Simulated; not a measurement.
# Calculated records

```
! title: Pt wire along [110], 35 atoms a period: bands along the axis
! method: DFT PBE, plane waves, PAW; relaxation of a wire's period; PAW set soft_1 (and 1 further level or step)
! program: unnamed code
! settings of one run: cutoff 420 eV, 1×1×29 k-mesh, Fermi-Dirac occupations, smearing width 0.05 eV, PAW set soft 1
! cost: 2 runs, 38 s in all on 1 × NVIDIA GB200 with 16 threads of Arm Neoverse V2, shared host (the runs of this entry)
! notes: Values taken over the cell’s volume include its vacuum. The program’s warnings: band table not solved further. Spin-orbit coupling is left out. Spin-orbit coupling is left out, which matters for the bands of heavy atoms.
! cell length, PBE: 2.715 Å
! ballistic conductance by band crossings, a lower bound, PBE: 37 G₀
CELL_PARAMETERS angstrom
18.71000 0.00000 0.00000
0.00000 20.83600 0.00000
0.00000 0.00000 2.71525
ATOMIC_POSITIONS crystal
Pt 0.28630 0.63163 0.00000
Pt 0.28582 0.50000 0.00000
Pt 0.27610 0.76820 0.00000
Pt 0.50000 0.63664 0.00000
Pt 0.50000 0.50000 0.00000
Pt 0.50000 0.78328 0.00000
Pt 0.71370 0.63163 0.00000
Pt 0.71418 0.50000 0.00000
Pt 0.72390 0.76820 0.00000
Pt 0.18065 0.30474 0.50000
Pt 0.17728 0.43515 0.50000
Pt 0.17728 0.56485 0.50000
Pt 0.18065 0.69526 0.50000
Pt 0.38232 0.17319 0.50000
Pt 0.39421 0.29933 0.50000
Pt 0.39396 0.43222 0.50000
Pt 0.39396 0.56778 0.50000
Pt 0.39421 0.70067 0.50000
Pt 0.38232 0.82681 0.50000
Pt 0.61768 0.17319 0.50000
Pt 0.60579 0.29933 0.50000
Pt 0.60604 0.43222 0.50000
Pt 0.60604 0.56778 0.50000
Pt 0.60579 0.70067 0.50000
Pt 0.61768 0.82681 0.50000
Pt 0.81935 0.30474 0.50000
Pt 0.82272 0.43515 0.50000
Pt 0.82272 0.56485 0.50000
Pt 0.81935 0.69526 0.50000
Pt 0.28630 0.36837 0.00000
Pt 0.27610 0.23180 0.00000
Pt 0.50000 0.36336 0.00000
Pt 0.50000 0.21672 0.00000
Pt 0.71370 0.36837 0.00000
Pt 0.72390 0.23180 0.00000
```

[Logs are printed without paths, hosts, clocks, repeated set-up lines and the standing remarks that a program may print on its own settings, such as how far it seeks lower states.]

[Hosts, paths, dates, database ids (printed as entryN), source tags and the programs' standing remarks are cut or masked in the printed files.]
